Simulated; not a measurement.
**BP (honeycomb multilayer): band gap by G0W0 on PBE**

Wanted: the gap of BP (honeycomb multilayer) with a many-body correction, and the time that it takes.

Main program and level: unnamed code; PBE, then G0W0 on it, plane waves, PAW.

### 1. The starting structure

The cell holds 4 atoms: 2 B and 2 P. Its edges and angles: a = 3.203 Å, b = 3.203 Å, c = 31.000 Å, α = 90.0°, β = 90.0°, γ = 120.0°. Regions: layer 1 (BP-hc), 2 atoms (1 B and 1 P); layer 2 (BP-hc), 2 atoms (1 B and 1 P). Vacuum lies along c.

The structure was relaxed with PBE-D3(BJ). The runs that relaxed it are not among those shown. The Coulomb interaction is cut off across the vacuum.

### 2. Bands along the symmetry lines

Levels along a band path and on the mesh show where this functional puts the band edges.

This step: DFT, PBE, plane waves, PAW; PAW set soft_1.

Input file input.yaml:

```yaml
crystal:
  lattice:
    - [3.2027744844, 0.0, 0.0]
    - [-1.6013872422, 2.7736840661, 0.0]
    - [0.0, 0.0, 31.0]
  atoms:
    - { symbol: B, position: [0.3333333333, 0.6666666667, 0.4371871461] }
    - { symbol: P, position: [0.6666666667, 0.3333333333, 0.4372109159] }
    - { symbol: B, position: [0.6666666667, 0.3333333333, 0.5628128539] }
    - { symbol: P, position: [0.3333333333, 0.6666666667, 0.5627890841] }
  periodic: [true, true, false]
kpoints:
  mp_grid: { grid: [9, 9, 1] }
  band_path:
    path:
      - [0, 0, 0]
      - [0.5, 0, 0]
      - [0.3333333333333, 0.3333333333333, 0]
      - [0, 0, 0]
    npoints: 10
hamiltonian:
  xc: pbe
  pseudopotentials: { kind: paw, paw: { folder: soft_1 } }
scf:
  occupations: { method: fermi_dirac, width: 0.02 }
  n_extra_bands: 5
output:
  eigenvalues: true
  write_density: true
  write_potential: true
  elf: true
  volumetric_format: npy
```

Launch:

```sh
$ dft run input.yaml --threads 8 --pin off --max-ram 17510MiB --backend cpu --events-out ev --progress --plain --runs-dir out
```

Numbers of over 12 decimals in the logs are rounded to 6 here.

The log of the run:

```text
scf.n_extra_bands = 5 over 8 filled bands (N_el = 16.0): the run solves 13 bands
Engine: dft, aarch64-unknown-linux-gnu
Pseudopotentials: kind: paw
Pseudopotential: B, paw, valence charge 3, recommended cutoff 420 eV (normal), soft_1/B.paw
Pseudopotential: P, paw, valence charge 5, recommended cutoff 420 eV (normal), soft_1/P.paw
Functional definition: PBE
  parameter kappa = 0.804
  parameter beta = 0.066725
  exchange = pbe_x(kappa = kappa, mu = beta*pi^2/3)
  correlation = pbe_c(beta = beta)
Crystal: 4 atoms, lattice volume = 275.388 Å³
Basis set: ecut = 420 eV, 5455 PW (Γ)
Bands: 13, of which v1, the nominal top of the filled ones, is band 8 counted from 1 (7 counted from 0)
Symmetry: 12 space group operations
Space group: P-3m1 (ITA 164), of the structure as read, at distance tolerance 6.5e-5 Å
k-points: 12 of 81
Non-local potential: B, projectors of the file, l = 0: 2, l = 1: 2, l = 2: 1
Non-local potential: P, projectors of the file, l = 0: 2, l = 1: 2, l = 2: 1
PAW form: soft (Blöchl's): semilocal exchange-correlation on the pseudo side does not see the compensation charge
PAW one-centre angular grid: B, 110 points (default); XC on 64 Gauss nodes
PAW one-centre angular grid: P, 110 points (default); XC on 64 Gauss nodes
Initial density: superposition of atomic densities (neutral atoms: chi_scale 0, normalization atom)
Initial wavefunctions: pseudopotential atomic-orbital guess
Functional: x = pbe(κ = 0.804, μ = 0.219515), c = pbe(β = 0.066725)
SCF iter   1: F=—  HF=-1824.974912 eV  |F-HF|=—  |Δ(HF+E_count)|=         —  Δρ=3.88e-2  dr2=5.00e0  ethr=3.10e-3  ⟨swp⟩=14.0  Hψ=1934  notcnv=0
preconditioner: auto → none  [insulator: Δε(μ)=0.638 eV  Ē_g=10.717 eV  σ=0.020 eV  W_gap=1.00  n_scr=16 (ndim 8)  ℏωp=9.0 eV  f_vac=0.710  D(μ)=0.00/eV (n_scr^D=0)  ε∞_Penn≈1.7]
SCF iter   2: F=—  HF=-1823.498795 eV  |F-HF|=—  |Δ(HF+E_count)|=    1.48e0  Δρ=1.56e-2  dr2=6.10e-1  ethr=3.10e-3  ⟨swp⟩=5.4  Hψ=553  notcnv=0  defer=11
SCF iter   3: F=—  HF=-1823.347198 eV  |F-HF|=—  |Δ(HF+E_count)|=   1.52e-1  Δρ=6.14e-3  dr2=6.29e-2  ethr=3.10e-3  ⟨swp⟩=3.2  Hψ=382  notcnv=0  defer=11
SCF iter   4: F=—  HF=-1823.339040 eV  |F-HF|=—  |Δ(HF+E_count)|=   8.16e-3  Δρ=2.72e-3  dr2=1.55e-2  ethr=3.93e-4  ⟨swp⟩=3.8  Hψ=318  notcnv=0  defer=11
SCF iter   5: F=—  HF=-1823.337445 eV  |F-HF|=—  |Δ(HF+E_count)|=   1.59e-3  Δρ=8.07e-4  dr2=5.87e-3  ethr=9.72e-5  ⟨swp⟩=4.2  Hψ=368  notcnv=0  defer=11
SCF iter   6: F=—  HF=-1823.336180 eV  |F-HF|=—  |Δ(HF+E_count)|=   1.26e-3  Δρ=1.00e-4  dr2=4.17e-5  ethr=3.67e-5  ⟨swp⟩=3.5  Hψ=304  notcnv=0  defer=11
SCF iter   7: F=—  HF=-1823.336183 eV  |F-HF|=—  |Δ(HF+E_count)|=   3.29e-6  Δρ=2.73e-5  dr2=2.43e-6  ethr=2.60e-7  ⟨swp⟩=3.9  Hψ=410  notcnv=0  defer=11
SCF iter   8: F=-1823.336184 eV  HF=-1823.336184 eV  |F-HF|=1.48e-8  |Δ(HF+E_count)|=   9.81e-7  Δρ=5.06e-6  dr2=8.12e-8  ethr=6.25e-10  ⟨swp⟩=14.1  Hψ=1361  notcnv=0
SCF 1 converged in 8 iterations: F = -1823.336184 eV  dr2 = 8.12e-8
  greatest PAW one-centre occupation: 0.768 electrons in one spin orbital (limit 2), on the P atom at site 3 (counted from 0), in its partial waves of l = 0
NSCF: frozen V_eff on 31 k-points
WARN: The output density's exchange-correlation potential varies sharply where the density is thin. Do not read a vacuum level from v_tot or v_xc, or from such a field of the output density. On a cell that repeats whose density bears no net charge and no dipole along the vacuum's axis use v_es (v_loc + v_h of the components); under efield.dipole_correction with no amplitude use v_es + v_field, which holds any externa [...]
SCF converged after 8 iterations
Free energy (F): -1823.336184 eV
Harris-Foulkes:  -1823.336184 eV  (|F-HF|=1.48e-8)
Internal energy: -1823.336184 eV  (E = F + TS)
E sigma→0 (E₀):  -1823.336184 eV
Fermi energy:    -4.703585 eV
--- Per-component energies (eV) ---
  E_band       = -178.854409
  E_kinetic    = 235.883703
  E_local      = -14463.647747  (includes V_loc(G=0)·N_el)
  E_nonlocal   = 81.514590
  E_hartree    = 7092.757558
  E_xc         = -210.338277
  E_vxc        = -197.480195  (∫ρ·V_xc dr)
  E_paw        = -1272.839546  (= ΣΔE_a)
  E_vpaw       = -20.630547  (= ΣTr[D̂ρ^β])
  E_aug_tail   = 0.000011  (compensation charges beyond the density's cutoff)
  E_ewald      = 6713.333525
  E_smearing   = -0.000000  (= −TS)
  E_closure    = -0.000000  (closes the sum)
  Σ components = -1823.336184   (vs F -1823.336184, Δ=0.00e0)
--- Band table (eV; the first three rows and the last of 12) ---
  k-point 0: bands = [... 4 lower, -6.8110, -6.8110, -6.7770, -6.7770, -1.4216 (-1.4217°), -0.6639, -0.4963, -0.4963, ... 1 higher]
  k-point 1: bands = [... 4 lower, -7.7242, -7.6755, -7.1594, -7.1221, -1.2359 (-1.2359°), -0.8323 (-0.8323°), -0.7299 (-0.7299°), -0.3955, ... 1 higher]
  k-point 2: bands = [... 4 lower, -8.9568, -8.0558, -7.8488, -7.8067, -1.4951, -1.3709, -0.4520 (-0.4521°), 0.2358, ... 1 higher]
  k-point 11: bands = [... 4 lower, -11.4881, -11.4021, -5.2739, -5.2739, -4.1285, -4.1285, 0.5606, 1.9132, ... 1 higher]
  ° read free of the cell's end (the report's vacuum.weakly_bound_levels)
```

It took 1.4 s on 8 threads of Arm Neoverse V1, shared host; peak memory 0.57 GiB.

In the SCF lines HF is the Harris–Foulkes energy and dr2 the Hartree energy of the density residual, in eV; the loop may stop once dr2 is under the threshold and the program's other checks hold. Hψ counts applications of the Hamiltonian.

This step gave:

| Item | Value |
| --- | --- |
| filled bands | 8 |
| gap | 0.8746 eV |
| valence top at | k = (0.350, 0.300, 0.000) |
| conduction bottom at | k = (0.367, 0.267, 0.000) |
| least direct gap | 0.8870 eV |
| cell height | 31 Å |
| thickness between outer atoms | 3.894 Å |
| ionisation potential (top face) | 5.147 eV |
| electron affinity (top face) | 4.272 eV |

Over mesh and path the gap is 0.875 eV, from k = (0.350, 0.300, 0.000) to k = (0.367, 0.267, 0.000). The least direct gap found is 0.887 eV, at k = (0.367, 0.267, 0.000). On the 9×9×1 mesh alone the same run gives 1.145 eV, so that mesh misses an edge of PBE: 1.145 − 0.875 = +0.270 eV. The program's warnings for this run: xc potential rough in thin density.

The electronic bands at the labelled points (eV, zero at the top of the highest nominally filled band; v1 is the highest filled band, c1 the lowest empty one):

```tsv
point	v4	v3	v2	v1	c1	c2	c3	c4
Γ	-1.66	-1.66	-1.63	-1.63	3.73	4.48	4.65	4.65
halfway	-3.60	-2.87	-2.83	-2.70	3.50	3.64	4.83	4.92
M	-3.67	-3.62	-1.43	-0.69	1.05	1.89	2.79	2.96
halfway	-5.05	-4.98	-1.08	-0.38	1.02	1.77	4.79	4.94
K	-6.34	-6.25	-0.13	-0.13	1.02	1.02	5.71	7.06
halfway	-3.83	-3.77	-3.26	-2.38	4.25	4.76	4.92	4.97
Γ	-1.66	-1.66	-1.63	-1.63	3.73	4.48	4.65	4.65
```

Electrostatic potential energy in the ca plane at fractional y = 0.333, with atoms of P and B within 0.2 Å of it. With pseudopotentials it is smooth inside the atoms' cores, unlike the true potential.

Values in eV, 5 rows by 16 columns, each cell a mean:
```
  0   0   0   0   0   0  -1 -15 -29  -4  -1 -11 -17  -2   0   0
  0   0   0   0   0   0  -1 -27 -45  -7  -1 -24 -36  -2   0   0
  0   0   0   0   0   0  -1 -16 -31  -4  -1 -11 -18  -2   0   0
  0   0   0   0   0   0   0  -4  -8  -2  -1  -7 -10  -1   0   0
  0   0   0   0   0   0   0  -4  -7  -2  -1  -7 -10  -1   0   0
```
Columns run along c (16.0 Å, from fractional 0.18 to 0.70 of the cell; values clipped at the 3rd and 97th percentile), rows up along a (3.2 Å). Atoms in or near the plane, at fractional coordinates: P at (0.44, 0.67), B at (0.56, 0.67).

ELF in the ca plane at fractional y = 0.333, with atoms of P and B within 0.2 Å of it. It is the smooth field of the valence electrons, not physical close to the nuclei.

Ten even steps from '0' (0.00) to '9' (0.81), each cell a mean:
```
00000000000000001257999998500268999853100000
00000000000000002479962489710256535653100000
00000000000000002589930179710244101543100000
00000000000000001479973599610257656653100000
00000000000000000247999998400268999863100000
00000000000000000024688875200257888753100000
00000000000000000012466653100256666653100000
00000000000000000124789875200258898753100000
```
Columns run along c (16.0 Å, from fractional 0.18 to 0.70 of the cell), rows up along a (3.2 Å). Atoms in or near the plane, at fractional coordinates: P at (0.44, 0.67), B at (0.56, 0.67).

### 3. The quasiparticle correction

G0W0 replaces the xc potential by a self-energy built once from the orbitals of the start. Levels are corrected in the window of bands that the input names, at points of the mesh.

This step: G0W0 on PBE, plane waves, PAW; PAW set soft_1.

input.yaml, the sections that differ from step 2:

```yaml
kpoints:
  mp_grid: { grid: [6, 6, 1] }
scf:
  occupations: { method: fixed }
  convergence: { dr2_threshold: 1.0e-10 }
gw:
  n_empty_bands: 327
  ecut_chi: 65.0
  qp_bands: [v2, c2]
  qp_kpoints: band_edges
  screening: { model: contour_deformation }
# crystal, hamiltonian: as in step 2
# output: removed
```

The log of the run:

```text
[...]
Crystal: 4 atoms, lattice volume = 275.388 Å³
Basis set: ecut = 420 eV, 5455 PW (Γ)
Bands: 12, of which v1, the nominal top of the filled ones, is band 8 counted from 1 (7 counted from 0)
Symmetry: 12 space group operations
[...]
k-points: 7 of 36
[...]
SCF iter   1: F=—  HF=-1824.961288 eV  |F-HF|=—  |Δ(HF+E_count)|=         —  Δρ=3.88e-2  dr2=4.99e0  ethr=3.10e-3  ⟨swp⟩=7.6  Hψ=681  notcnv=0  defer=11
[...]
SCF iter  10: F=-1823.329278 eV  HF=-1823.329278 eV  |F-HF|=2.34e-11  |Δ(HF+E_count)|=  4.61e-10  Δρ=1.23e-7  dr2=4.32e-11  ethr=1.00e-12  ⟨swp⟩=11.9  Hψ=755  notcnv=0
SCF 1 converged in 10 iterations: F = -1823.329278 eV  dr2 = 4.32e-11
[...]
NSCF: frozen V_eff on 7 k-points
G₀W₀ screening: q 1/7
[... further progress lines ...]
SCF converged after 10 iterations
Free energy (F): -1823.329278 eV
[...]
Internal energy: -1823.329278 eV  (E = F + TS)
E sigma→0 (E₀):  -1823.329278 eV
Fermi energy:    -5.267416 eV
[...]
--- Band table (eV; the first three rows and the last of 7) ---
  k-point 0: bands = [... 4 lower, -6.8057, -6.8057, -6.7718, -6.7718, -1.4188 (-1.4189°), -0.6632, -0.4913, -0.4913]
  k-point 1: bands = [... 4 lower, -8.5615, -8.3932, -7.4901, -7.4503, -1.2166 (-1.2166°), -1.0901 (-1.0901°), -0.7749, -0.1130]
  k-point 2: bands = [... 4 lower, -8.4430, -8.3977, -7.9724, -7.1114, -2.0381, -1.9467, -1.8662, -1.2296]
  k-point 6: bands = [... 4 lower, -11.4828, -11.3970, -5.2674, -5.2674, -4.1230, -4.1230, 0.5679, 1.9171]
  ° read free of the cell's end (the report's vacuum.weakly_bound_levels)
--- G₀W₀: contour deformation, 6 samples at zero and on the imaginary axis and 1 off it, 36 q-points, 327 empty bands' worth ---
  eigenvalues of the whole cell's RPA ε∞ on this k-mesh (on a slab, of 1 + 4πα/V) = 1.1862, 4.8997, 4.8997; static W/v taken at q = 0 is 0.406190
  bands read: the sum over 335 bands ends inside a degenerate multiplet in 1 slot, whose members it reads at an even weight; the widest, k=6: bands 335 to 336 (counted from 1) at 1/2 each
  gw.qp_kpoints: band_edges: 5 of 7 stored k-points solved, in 2 passes; an edge of the gap read off the rows below is read off those points alone
    valence top: of the k-points left out ik 2 came nearest to being solved in a further pass, in band 8 (counted from 1, as in the quasiparticle table): it holds the edge there only if its correction is more favourable than any solved in that band by at least 1.844 eV; those differ by 0.067 eV
    conduction bottom: of the k-points left out ik 2 came nearest to being solved in a further pass, in band 10 (counted from 1, as in the quasiparticle table): it holds the edge there only if its correction is more favourable than any solved in that band by at least 1.834 eV; those differ by 0.634 eV
    ik  band        ε_KS         Σx   Σc(E_QP)       V_xc       Z   E_QP_lin       E_QP  E_QP is
     0     7     -6.7718   -17.8015     2.3545   -15.1875  0.6734    -7.0370    -7.0313  root
     0     8     -6.7718   -17.8015     2.3545   -15.1875  0.6734    -7.0370    -7.0313  root
     0     9     -1.4188    -2.4141    -2.9073    -5.3498  0.7464    -1.3904    -1.3904  root
     0    10     -0.6632    -1.2495    -2.0994    -3.3340  0.7609    -0.6780    -0.6780  root
     1     7     -7.4901   -17.7572     2.5711   -14.8989  0.6616    -7.7855    -7.7774  root
     1     8     -7.4503   -17.7866     2.5554   -14.9471  0.6632    -7.7422    -7.7344  root
     1     9     -1.2166    -6.7042    -4.3368   -11.6103  0.6797    -0.6113    -0.6473  root
     1    10     -1.0901    -7.3384    -4.5435   -12.5008  0.6695    -0.4229    -0.4712  root
     3     7     -6.5730   -13.5502     1.5576   -11.7040  0.6326    -6.8826    -6.8615  root
     3     8     -5.8359   -13.9346     1.1930   -12.4683  0.6649    -6.1154    -6.1091  root
     3     9     -4.0862    -6.9347    -3.2794   -10.5192  0.6878    -3.7737    -3.7811  root
     3    10     -3.2489    -7.4520    -3.6467   -11.4267  0.6279    -2.9057    -2.9208  root
     5     7     -6.7731   -13.3636     1.6189   -11.4735  0.6106    -7.0667    -7.0443  root
     5     8     -5.9851   -13.6603     1.1286   -12.2614  0.6631    -6.2617    -6.2554  root
     5     9     -3.4656    -7.3901    -3.4742   -11.2140  0.6742    -3.1044    -3.1159  root
     5    10     -2.7310    -7.7301    -3.9210   -11.9971  0.6273    -2.3498    -2.3851  root
     6     7     -5.2674   -13.1043     0.5201   -12.3669  0.6747    -5.4882    -5.4847  root
     6     8     -5.2674   -13.1043     0.5201   -12.3669  0.6747    -5.4882    -5.4847  root
     6     9     -4.1230    -8.1814    -2.9875   -11.4968  0.6762    -3.7865    -3.7952  root
     6    10     -4.1230    -8.1814    -2.9875   -11.4968  0.6762    -3.7865    -3.7952  root
```

It took 25 s on 8 threads; peak memory 2.5 GiB; 3.1 min of CPU time.

Numbers from this step:

| Quantity | Value |
| --- | --- |
| bands summed | 335 |
| plane waves in the screening matrix | 329 |
| q-points in the mesh | 36 |
| G0W0 gap over the corrected points | 1.690 eV |
| k of the valence top | 0.3333, 0.3333, 0 |
| k of the conduction bottom | 0.3333, 0.3333, 0 |
| starting gap on the mesh | 1.144 eV |
| Z at the valence top | 0.6747 |
| Z at the conduction bottom | 0.6762 |
| least direct G0W0 gap over the corrected points | 1.690 eV |

Over 5 of 7 irreducible mesh points the G0W0 gap is 1.690 eV, direct, at k = (0.333, 0.333, 0.000). The PBE gap of this run on the mesh is 1.144 eV. The two states that bound the G0W0 gap lie that far apart at the start, so the correction of the gap is 1.690 − 1.144 = +0.546 eV. The start of this run differs from the step before in mesh (9×9×1 and 6×6×1).

Labels follow the order of the start: v1 is the top filled band, c1 the lowest empty one; levels that stay degenerate share a row, the window can cut a multiplet, doubted levels are not marked in this list, bands outside the window were not corrected, and the list may be a part of the corrected levels. Levels before and after the correction, in eV, zero at the valence-band top of each column:

```tsv
	conduction bottom	valence top
Kohn-Sham	1.14	0.00
G0W0	1.69	0.00
```

```tsv
	level	occupation	energy (eV)
Kohn-Sham	(0.333 0.333 0) v2-v1	2	0.000
Kohn-Sham	(0.333 0.333 0) c1-c2	0	1.144
G0W0	(0.333 0.333 0) v2-v1	2	0.000
G0W0	(0.333 0.333 0) c1-c2	0	1.690
```

The parts of the quasiparticle energy for the two states that bound the G0W0 gap, in eV on the run's own scale (QP = start + Σx + Σc − Vxc, with Σc at the quasiparticle energy):

```tsv
edge	k	band	start	Σx	Σc	Vxc	Z	QP
valence top	(0.333, 0.333, 0.000)	7	−5.267	−13.104	0.520	−12.367	0.675	−5.485
conduction bottom	(0.333, 0.333, 0.000)	9	−4.123	−8.181	−2.987	−11.497	0.676	−3.795
```

### 4. Side by side

Each gap is the least one over the points named; times are wall times on shared hosts, not benchmarks. A G0W0 time includes the run's own self-consistent start. Rows marked * are further runs, not shown as steps, whose inputs differ from the G0W0 step on the same start in the columns given; solver thresholds can differ too.

```tsv
level	mesh	files, cutoff	bands summed, screening	points	gap (eV)	valence top	conduction bottom	least direct gap (eV)	time
PBE	9×9×1	soft_1 PAW, 420 eV	-	mesh and path	0.875	(0.350, 0.300, 0.000)	(0.367, 0.267, 0.000)	0.887	1.4 s
G0W0@PBE*	6×6×1	soft_1 PAW, 420 eV	143, 36 eV	5 of 7 irreducible mesh points	1.686	(0.333, 0.333, 0.000)	(0.000, -0.500, 0.000)	1.714	7 s
G0W0@PBE	6×6×1	soft_1 PAW, 420 eV	335, 65 eV	5 of 7 irreducible mesh points	1.690	(0.333, 0.333, 0.000)	(0.333, 0.333, 0.000)	1.690	25 s
```

### 5. What came out

| Quantity | Value |
| --- | --- |
| PBE gap over mesh and path | 0.875 eV, from k = (0.350, 0.300, 0.000) to k = (0.367, 0.267, 0.000) |
| G0W0@PBE gap over 5 of 7 irreducible mesh points | 1.690 eV, direct, at k = (0.333, 0.333, 0.000) |
| GW settings | 6×6×1 mesh, 327 empty bands, screening to 65 eV, PAW set soft_1 files |
| known limits | finite bands, screening cutoff and k mesh; no spin-orbit coupling in G0W0; screening cutoff under 40 eV in some runs |

In words: Over 5 of 7 irreducible mesh points the G0W0 gap is 1.690 eV, direct, at k = (0.333, 0.333, 0.000). The PBE gap of this run on the mesh is 1.144 eV. The two states that bound the G0W0 gap lie that far apart at the start, so the correction of the gap is 1.690 − 1.144 = +0.546 eV. The valence state moves by −5.485 − (−5.267) = −0.218 eV and the conduction state by −3.795 − (−4.123) = +0.328 eV, on the run's own scale; how far single levels stand from their limit in bands is not shown. Over mesh and path, PBE puts the valence top at k = (0.350, 0.300, 0.000) and conduction bottom at k = (0.367, 0.267, 0.000), where no G0W0 correction was computed. The G0W0 gap over the whole zone is therefore not known from this run; at its settings it can only be equal to or under the 1.690 eV found, and no correction is carried over from another point. For the start itself the gap is 0.875 eV over mesh and path and 1.144 eV on the mesh of the G0W0 run, in runs that differ in mesh (9×9×1 and 6×6×1). From 143 bands and 36 eV to 335 bands and 65 eV the gap moves by 1.690 − 1.686 = +0.004 eV; bands and screening cutoff rise together, so their parts are not told apart. The states that bound the gap change along the series, so no limit is drawn and it is not known. The G0W0 runs are scalar-relativistic. No pair of G0W0 runs that differ in the mesh alone is shown (6×6×1 is a supercell whose nearest images lie 19 Å apart), so the error from the mesh is not known here. G0W0 is shown with one set of atomic data (soft_1 PAW), so the error from the files is not known here. A screening cutoff under 40 eV is crude: G0W0@PBE with 143 bands at 36 eV.

[Paths, hosts, dates, memory and timing lines, banners, echoed tables and standing remarks are left out of the program output.]

[Logs are printed without paths, hosts, clocks, repeated set-up lines and the standing remarks that a program may print on its own settings, such as how far it seeks lower states.]

[Runs of the session that timed out or met a known fault of the program may be left out.]

[Cells called generated may have been cut or substituted from an entry of the Crystallography Open Database or the Materials Project.]

[Hosts, paths, dates, database ids (printed as entryN), source tags and the programs' standing remarks are cut or masked in the printed files.]
